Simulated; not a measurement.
# The 1T-MnI2 monolayer under a gate, part 4 of 4

Wanted: Fermi level and gate voltage of the 1T-MnI2 monolayer as it is charged.

Plane-wave DFT, PBE-D3(BJ), built-in PAW.

So far. Step 10 (Gated layer, added electrons -6×10¹³ per cm²): Against the uncharged case this takes -4.91 V.

## 13. Relaxing the charged layer, added electrons -2×10¹³ per cm²

File input.yaml:

```yaml
crystal:
  lattice:
    - [4.0773735072, 0.0, 0.0]
    - [-2.0386867536, 3.531109038, 0.0]
    - [0.0, 0.0, 36.6317789537]
  atoms:
    - { symbol: I, position: [0.6666666667, 0.3333333333, 0.4545233804], spin: 0.11 }
    - { symbol: Mn, position: [0.0, 0.0, 0.5], spin: 4.44 }
    - { symbol: I, position: [0.3333333333, 0.6666666667, 0.5454766196], spin: 0.11 }
  periodic: [true, true, false]
  symmetry: { detect: true }
magnetization:
  spin_polarized: true
total_charge: 0.028795
kpoints:
  mp_grid: { grid: [18, 18, 1] }
hamiltonian:
  xc: pbe
  dispersion: d3bj
scf:
  occupations: { method: fermi_dirac, width: 0.05 }
  convergence: { dr2_threshold: 1.0e-09 }
relax:
  f_tol: 0.003
  max_steps: 50
  constraints: [{ site: 1, fix: z }]
external_charges:
  - { charge: 0, barrier: 10, axis: 3, height: 23.482, sigma: 0.25 }
  - { charge: -0.028795, axis: 3, height: 24.982, sigma: 0.5 }
output:
  write_potential: true
  write_density: true
  volumetric_format: npy
```

The run is started by

```bash
$ dft run input.yaml --threads 4 --pin off --max-ram 12288MiB --backend cpu --events-out ev --progress --plain --runs-dir out
```

Numbers of over 12 decimals in the logs are rounded to 6 here.

The program printed:

```text
[...]
Crystal: 3 atoms, lattice volume = 527.412 Å³
Basis set: ecut = 420 eV, 10299 PW (Γ), exchange–correlation on 60×60×500 points (8 copies of the dense FFT grid, shifted against one another)
Bands: 33, of which v1, the nominal top of the filled ones, is band 24 counted from 1 (23 counted from 0)
Symmetry: 6 space group operations
k-points: 37 of 324 (time reversal used)
[...]
Starting moments: Σ|m| = 4.66 μB on 3 of 3 sites
[...]
SCF iter  12: F=-18926.561339 eV  HF=-18926.561339 eV  |F-HF|=2.15e-9  |Δ(HF+E_count)|=   4.76e-9  Δρ=1.06e-7 (↑1.06e-7 ↓9.50e-8)  dr2=4.66e-11  dr2_m=3.75e-11  M=4.971 μB ∫|m|=4.972 μB  ethr=1.00e-12  ⟨swp⟩=9.1  Hψ=16581  notcnv=0
SCF 1 converged in 12 iterations: F = -18926.561339 eV  dr2 = 4.66e-11
[...]
relax step   1: F+E_penalty+E_count = -18926.56133883 eV  Δ(F+E_penalty+E_count) = +0.000e0 eV  max|allowed force component| = 4.430e-2 eV/Å  Δτ_max = 0.0000 Å  (12 SCF iters, accepted)
[...]
SCF iter   8: F=-18926.561613 eV  HF=-18926.561613 eV  |F-HF|=3.04e-9  |Δ(HF+E_count)|=   2.45e-8  Δρ=1.37e-7 (↑8.23e-8 ↓1.37e-7)  dr2=1.14e-10  dr2_m=4.41e-11  M=4.971 μB ∫|m|=4.972 μB  ethr=1.00e-12  ⟨swp⟩=8.8  Hψ=17353  notcnv=0
SCF 2 converged in 8 iterations: F = -18926.561613 eV  dr2 = 1.14e-10
relax step   2: F+E_penalty+E_count = -18926.56161276 eV  Δ(F+E_penalty+E_count) = -2.739e-4 eV  max|allowed force component| = 1.426e-2 eV/Å  Δτ_max = 0.0148 Å  (8 SCF iters, accepted)
SCF iter   1: F=—  HF=-18926.561663 eV  |F-HF|=—  |Δ(HF+E_count)|=         —  Δρ=2.95e-5 (↑2.25e-5 ↓2.95e-5)  dr2=8.85e-6  dr2_m=1.19e-6  M=4.971 μB ∫|m|=4.972 μB  β_m=0.65  ethr=7.36e-7  ⟨swp⟩=2.8  Hψ=4634  notcnv=0  defer=262
[...]
SCF iter   7: F=-18926.561644 eV  HF=-18926.561644 eV  |F-HF|=3.31e-10  |Δ(HF+E_count)|=   9.67e-9  Δρ=1.04e-7 (↑8.15e-8 ↓1.04e-7)  dr2=1.65e-10  dr2_m=9.10e-12  M=4.971 μB ∫|m|=4.972 μB  ethr=1.00e-12  ⟨swp⟩=8.4  Hψ=16107  notcnv=0
SCF 3 converged in 7 iterations: F = -18926.561644 eV  dr2 = 1.65e-10
relax step   3: F+E_penalty+E_count = -18926.56164398 eV  Δ(F+E_penalty+E_count) = -3.122e-5 eV  max|allowed force component| = 1.752e-3 eV/Å  Δτ_max = 0.0028 Å  (7 SCF iters, accepted)
[...]
SCF converged after 7 iterations
Magnetization: 4.9712 μB (26.9712 up, 22.0000 down)
Absolute magnetization: 4.9720 μB (∫|ρ↑−ρ↓|, with the PAW one-centre terms)
[...]
Per-site moments (μB) at R_I (Å): [(0.101974, 1.191192), (4.420541, 1.186761), (0.103236, 1.186761)]
Free energy (F): -18926.561644 eV
[...]
Internal energy: -18926.557860 eV  (E = F + TS)
E sigma→0 (E₀):  -18926.559752 eV
Entropy (-TS):   -0.003784 eV (-1.261 meV/atom)
Fermi energy:    -5.995108 eV
[...]
--- Forces (eV/Å), atoms and charges each counted from 1 ---
  atom   1  I      0.00000000    -0.00000000     0.00175225
  atom   2  Mn    -0.00000000    -0.00000000    -0.00488287
  atom   3  I      0.00000000     0.00000000    -0.00060269
  external charge   1     0.00000000     0.00000000     0.00894439
  external charge   2     0.00000000     0.00000000    -0.00521115
  max |Σ_I F_I| component, the external charges' with the atoms': 6.91e-8 eV/Å
--- Band table (eV; the first three rows and the last of 74) ---
  k-point 0 ↑: bands = [... 20 lower, -8.6577, -8.3432, -7.7981, -6.9929, -6.9929, -5.9904, -5.9904, -2.7355, ... 5 higher]
  k-point 1 ↑: bands = [... 20 lower, -8.6687, -8.3689, -7.7658, -7.1023, -7.0165, -6.1114, -6.0080, -2.6146, ... 5 higher]
  k-point 2 ↑: bands = [... 20 lower, -8.6982, -8.4398, -7.6909, -7.3534, -7.0887, -6.4027, -6.0522, -2.3272, ... 5 higher]
  k-point 36 ↓: bands = [... 20 lower, -8.1425, -8.1030, -4.4515, -4.2822, -4.2733, -3.8099, -3.7934, -1.4445, ... 5 higher]
--- Relaxed structure (3 steps of the walk, 3 accepted, 0 SCFs on fresh bases) ---
  F+E_penalty+E_count = -18926.56164398 eV   max|allowed force component| = 1.752e-3 eV/Å
  cell:  # Å, volume = 527.4115 Å³
    - [4.077374, 0.0, 0.0]
    - [-2.038687, 3.531109, 0.0]
    - [0.0, 0.0, 36.6317789537]
  atoms:
    - { symbol: I, position: [0.666667, 0.333333, 0.454342] }
    - { symbol: Mn, position: [1.1263477060805234e-19, 0, 0.5] }
    - { symbol: I, position: [0.333333, 0.666667, 0.545150] }
```

Wall time 2.1 min (4 threads of Arm Neoverse V1, shared host); peak memory 1.5 GiB.

The steps of the relaxation:

| step | energy less that of the first step (eV) | largest force component (eV/Å) |
| --- | --- | --- |
| 1 | 0.0000 | 0.0443 |
| 2 | -0.0003 | 0.0143 |
| 3 | -0.0003 | 0.0018 |

Forces are held to the 6 operations that the run works with; a distortion that breaks them can't arise in this run.

The atoms that moved most (Å):

| atom | dx | dy | dz | length |
| --- | --- | --- | --- | --- |
| I3 | 0.000 | 0.000 | -0.012 | 0.012 |
| I1 | 0.000 | 0.000 | -0.007 | 0.007 |

The relaxed structure:

```cif
data_structure
_symmetry_space_group_name_H-M 'P 1'
_symmetry_Int_Tables_number 1
_cell_length_a 4.0774
_cell_length_b 4.0774
_cell_length_c 36.6318
_cell_angle_alpha 90.000
_cell_angle_beta 90.000
_cell_angle_gamma 120.000
_cell_volume 527.41
loop_
_atom_site_label
_atom_site_type_symbol
_atom_site_fract_x
_atom_site_fract_y
_atom_site_fract_z
_atom_site_occupancy
I1 I 0.66667 0.33333 0.45434 1
Mn2 Mn 0.00000 0.00000 0.50000 1
I3 I 0.33333 0.66667 0.54515 1
```

This step gave:

```yaml
energy_at_zero_smearing: -18926.5598 eV
total_moment: 4.971 μB
site_moments: 0.1020, 4.421, 0.1032 μB
potential_beyond_the_upper_barrier_and_gate_less_the_barrier_from_the_fermi_level: 6.686 eV
```

The relaxation took 3 steps and lowered the energy by 3.1e-4 eV; the largest force on the free atoms ends at 0.0018 eV/Å.

## 14. Varying the input

A run with a changed input: it repeats the earlier run at 1 × 10¹³ added electrons per cm² with scf.mixing.algorithm to msr1, scf.mixing.beta to 0.7, scf.mixing.ndim to 4 and scf.n_extra_bands to 1.

input.yaml, the sections that differ from step 13:

```yaml
total_charge: -0.014398
kpoints:
  mp_grid: { grid: [42, 42, 1] }
  band_path:
    path: [[0, 0, 0], [0.5, 0, 0], [0.33333333, 0.33333333, 0], [0, 0, 0]]
    npoints: 16
scf:
  occupations: { method: fermi_dirac, width: 0.02585 }
  convergence: { dr2_threshold: 1.0e-10 }
  mixing: { algorithm: msr1, beta: 0.7, ndim: 4 }
  n_extra_bands: 1
output:
  forces: true
  eigenvalues: true
  write_potential: true
  write_density: true
  volumetric_format: npy
external_charges:
  - { charge: 0, barrier: 10, axis: 3, height: 23.482, sigma: 0.25 }
  - { charge: 0.014398, axis: 3, height: 24.982, sigma: 0.5 }
# crystal, magnetization, hamiltonian: as in step 13
# relax: removed
```

The program printed:

```text
Error: inconsistent input (scf.n_extra_bands): n_bands = 26 cannot host the net starting moment |Σ_I m_I| = 4.6600 μB: with N_el = 49.014398 the majority spin channel must hold (N_el + |M|)/2 = 26.8372 electrons at no more than one per band — at least 27 bands (26 bands cap the reachable moment at 2·n_bands − N_el = 2.9856 μB); raise scf.n_extra_bands until at least 27 bands are solved (omitted, it auto-derives to 33) or lower the seeds (crystal.atoms[].spin / magnetization.per_species / magnetization.initial_magnetization)
```

Elapsed: 0.07 s, on 4 threads; peak memory 0.079 GiB.

The program refused the input before any cycle.

The program's message: “Error: inconsistent input (scf.n_extra_bands): n_bands = 26 cannot host the net starting moment |Σ_I m_I| = 4.6600 μB: with N_el = 49.014398 the majority spin channel must hold (N_el + |M|)/2 = 26.837 …”

## 15. The same run with other settings: scf.lower_state_search = "off"

Another changed input: it repeats the earlier run at 1 × 10¹³ added electrons per cm² with scf.lower_state_search to off.

input.yaml: that of step 14 with these lines changed.

```diff
@@ -25,4 +25,3 @@
   convergence: { dr2_threshold: 1.0e-10 }
-  mixing: { algorithm: msr1, beta: 0.7, ndim: 4 }
-  n_extra_bands: 1
+  lower_state_search: "off"
 output:
```

The program printed:

```text
[...]
Crystal: 3 atoms, lattice volume = 527.412 Å³
Basis set: ecut = 420 eV, 10299 PW (Γ), exchange–correlation on 60×60×500 points (8 copies of the dense FFT grid, shifted against one another)
Bands: 33, of which v1, the nominal top of the filled ones, is band 25 counted from 1 (24 counted from 0)
Symmetry: 6 space group operations
k-points: 169 of 1764 (time reversal used)
[...]
Starting moments: Σ|m| = 4.66 μB on 3 of 3 sites
[...]
SCF iter   7: F=—  HF=-18926.782739 eV  |F-HF|=—  |Δ(HF+E_count)|=   4.75e-3  Δρ=3.97e-4 (↑3.67e-4 ↓3.97e-4)  dr2=2.06e-5  dr2_m=7.00e-4  M=4.986 μB ∫|m|=4.986 μB  β_m=0.30  ethr=2.88e-7  ⟨swp⟩=3.9  Hψ=26270  notcnv=0  defer=618
[...]
spin-set hold released at iteration 7 (site moments contracting): the magnetisation degrees of freedom join the quasi-Newton model from the next iteration; the mixer history was flushed
SCF iter   8: F=—  HF=-18926.785178 eV  |F-HF|=—  |Δ(HF+E_count)|=   2.44e-3  Δρ=2.94e-4 (↑2.65e-4 ↓2.94e-4)  dr2=1.50e-5  dr2_m=3.75e-4  M=4.986 μB ∫|m|=4.986 μB  β_m=0.65  ethr=4.20e-8  ⟨swp⟩=3.3  Hψ=23222  notcnv=0  defer=618
[...]
SCF iter  15: F=-18926.787720 eV  HF=-18926.787720 eV  |F-HF|=3.64e-11  |Δ(HF+E_count)|=  8.37e-11  Δρ=7.56e-8 (↑7.56e-8 ↓6.84e-8)  dr2=1.15e-11  dr2_m=2.40e-11  M=4.986 μB ∫|m|=4.987 μB  ethr=1.00e-12  ⟨swp⟩=19.5  Hψ=86670  notcnv=0
SCF 1 converged in 15 iterations: F = -18926.787720 eV  dr2 = 1.15e-11
[...]
SCF converged after 15 iterations
Magnetization: 4.9856 μB (27.0000 up, 22.0144 down)
Absolute magnetization: 4.9865 μB (∫|ρ↑−ρ↓|, with the PAW one-centre terms)
[...]
Per-site moments (μB) at R_I (Å): [(0.107008, 1.189606), (4.426769, 1.189606), (0.105414, 1.189606)]
Free energy (F): -18926.787720 eV
[...]
Internal energy: -18926.786643 eV  (E = F + TS)
E sigma→0 (E₀):  -18926.787182 eV
Entropy (-TS):   -0.001077 eV (-0.359 meV/atom)
Fermi energy:    -3.931997 eV
[...]
--- Forces (eV/Å), atoms and charges each counted from 1 ---
  atom   1  I      0.00000000    -0.00000000     0.01144102
  atom   2  Mn    -0.00000000     0.00000000    -0.02882823
  atom   3  I      0.00000000     0.00000000     0.00610742
  external charge   1     0.00000000     0.00000000     0.01258195
  external charge   2     0.00000000     0.00000000    -0.00130212
  max |Σ_I F_I| component, the external charges' with the atoms': 4.17e-8 eV/Å
--- Band table (eV; the first three rows and the last of 338) ---
  k-point 0 ↑: bands = [... 21 lower, -7.2541, -6.7956, -5.9445, -5.9445, -4.9341, -4.9341, -1.7450, -0.8915, ... 4 higher]
  k-point 1 ↑: bands = [... 21 lower, -7.2589, -6.7891, -5.9657, -5.9486, -4.9574, -4.9375, -1.7215, -0.8596, ... 4 higher]
  k-point 2 ↑: bands = [... 21 lower, -7.2733, -6.7703, -6.0262, -5.9612, -5.0245, -4.9474, -1.6540, -0.7682, ... 4 higher]
  k-point 168 ↓: bands = [... 21 lower, -7.0758, -3.3614, -3.1907, -3.1895, -2.7143, -2.7096, -0.4268, 1.0848, ... 4 higher]
```

Run time: 5 min. Hardware: 4 threads; peak memory 3.8 GiB.

This step gave:

```yaml
energy_at_zero_smearing: -18926.7872 eV
total_moment: 4.986 μB
site_moments: 0.1070, 4.427, 0.1054 μB
potential_beyond_the_upper_barrier_and_gate_less_the_barrier_from_the_fermi_level: 3.553 eV
```

Deep bands are left out, so band numbers here count from the lowest band kept and differ from the log's. The electronic bands at the labelled points (eV, zero at the Fermi level of the run, which the smearing sets inside the gap; # counts the bands kept):

| point | up #8 | up #10 | up #11 | up #12 | down #7 | down #8 | down #9 | down #10 |
| --- | --- | --- | --- | --- | --- | --- | --- | --- |
| Γ | -2.01 | -1.00 | -1.00 | 2.19 | 0.34 | 0.34 | 0.45 | 1.39 |
| halfway | -2.81 | -1.82 | -1.18 | 2.66 | 0.19 | 0.68 | 0.78 | 1.08 |
| M | -3.30 | -1.44 | -1.24 | 1.69 | 0.02 | 0.74 | 0.80 | 1.40 |
| halfway | -3.24 | -1.65 | -1.48 | 2.20 | 0.34 | 0.74 | 0.76 | 1.20 |
| K | -3.13 | -1.70 | -1.69 | 2.45 | 0.57 | 0.74 | 0.74 | 1.22 |
| halfway | -2.93 | -1.65 | -1.52 | 2.91 | 0.42 | 0.54 | 0.82 | 1.06 |
| Γ | -2.01 | -1.00 | -1.00 | 2.19 | 0.34 | 0.34 | 0.45 | 1.39 |

| quantity | this run | earlier run | difference |
| --- | --- | --- | --- |
| gap along the path (eV) | 1.018 | 1.018 | 0 |
| total moment (μB) | 4.986 | 4.986 | 0 |
| potential beyond the upper barrier and gate, less the barrier, from the Fermi level (eV) | 3.553 | 3.553 | 0 |

Nothing in the table moves by 0.01 in its unit. The run took 15 SCF cycles against 13.

No band crosses the Fermi level on this path.

## 16. Summary of results

- gap with uncharged gates: 1.01 eV
- gate voltage at 6×10¹³ holes per cm²: -4.91 V
- gate voltage at 11×10¹³ electrons per cm²: +8.32 V
- total capacitance near 9×10¹³ electrons per cm²: 2.32 µF/cm²

What this shows: Putting 11×10¹³ electrons per cm² on the layer takes +8.32 V on the gate; how far the Fermi level moves against the bands is taken for single layers without spin and with an even electron count alone. Between the first holes and the first electrons the voltage runs over 3.18 V: the drop across the plates for that charge, plus the way of the Fermi level through the region of the 1.01 eV gap. The zero of the voltage lies where the smearing puts the uncharged Fermi level. Plates 5 Å apart would give 1.77 µF/cm² in vacuum; the computed total runs from 1.3 to 2.32 µF/cm². A value over that of the plates means that the screening charge has its centre outside the outer atoms; a low density of states works the other way. The moment changes from 4.91 to 4.84 μB over the range of doping. Few carriers sample few k-points, so the slopes at the lowest densities depend on the mesh and on the temperature. The gates are charged sheets behind model barriers, not atoms. The magnetic order is the one reached from the typed start; other orders were not compared. Spin-orbit coupling is left out, which matters for the bands of elements this heavy.

[Logs are printed without paths, hosts, clocks, repeated set-up lines and the standing remarks that a program may print on its own settings, such as how far it seeks lower states.]

[Hosts, paths, dates, database ids (printed as entryN), source tags and the programs' standing remarks are cut or masked in the printed files.]

[Maps of the electrostatic potential energy from the program leave out the sawtooth potential of an applied field or a dipole correction, so their vacuum need not be flat; planar profiles and work functions include it.]
